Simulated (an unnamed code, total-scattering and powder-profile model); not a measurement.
# Cell from a noisy scan: Mg3FeS4

Simulated profile: kinematic lines, pseudo-Voigt shape with a Gaussian part from the instrument and a Lorentzian part 0.9λ/(D cos θ) + 4ε tan θ from the sample; no absorption or asymmetry.

Set-up: Cu Kα1+Kα2 X-rays, λ = 1.5406 Å (Kα1); 5° to 70° in steps of 0.02°; instrument width H² = U tan²θ + V tan θ + W with U = 0.0147, V = -0.00347, W = 0.00646 deg²; strongest peak 100000 counts, Poisson noise, background 2 % of it at low angle. The phase is pure Mg3FeS4. The structure is made up (other elements in a known structure type) and was relaxed with DFT (PBEsol) in that symmetry; it need not be stable. Peaks picked from the smoothed scan:

```tsv
2θ (°)	height	FWHM (°)
15.932	15.8	0.378
22.590	8.5	0.391
27.770	100.0	0.419
36.089	2.4	0.438
39.670	3.6	0.460
46.139	52.4	0.502
49.112	2.4	0.444
51.980	1.3	0.403
54.704	26.8	0.543
59.912	1.8	0.557
62.475	1.3	0.568
67.319	5.7	0.614
```

Picked widths are read at half the prominence, so those of peaks with close neighbours or at the end of the range are artefacts. Each line has a Kα2 partner, which isn't picked apart here.

Q: What cell do the peaks give, and how far can it be trusted?

On cubic axes (1/d² = (h² + k² + l²)/a²) the peaks free of neighbours at other d are 15.932° = 100, 22.590° = 110, 27.770° = 111, 36.089° = 210, 39.670° = 211, 46.139° = 220, 49.112° = 221, 54.704° = 311, 59.912° = 320, 67.319° = 400. Least squares on the picked positions gives a = 5.5605 Å, r.m.s. 0.0092° in 2θ. The other picked peaks are weak, overlap or lie at the end of the range, and are left out of the fit. Where Kα1 and Kα2 aren't resolved the maximum lies above the Kα1 position, which biases the cell low.

The simulation used a = 5.5643 Å in P-43m, with crystallites of 25 nm and microstrain 0.001; 13 lines above 0.2 % of the strongest lie in the range and 12 maxima were picked. The fitted edges miss the true ones by up to 0.0038 Å.

In the true structure no condition holds for general hkl: the lattice is primitive. The space group sets no further condition on zones or rows. Absences alone leave P23, Pm-3, P432, P-43m and Pm-3m; intensities must choose among them.

Measured cost: 26 s on 4 threads of Arm Neoverse V1, shared host (unnamed code, cell relaxation, PBEsol, spin-polarised, Mg3FeS4, 8 atoms, k-mesh 5×5×5, cutoff 420 eV).

[Logs are printed without paths, hosts, clocks, repeated set-up lines and the standing remarks that a program may print on its own settings, such as how far it seeks lower states.]

[A formula made up here can match a known compound.]
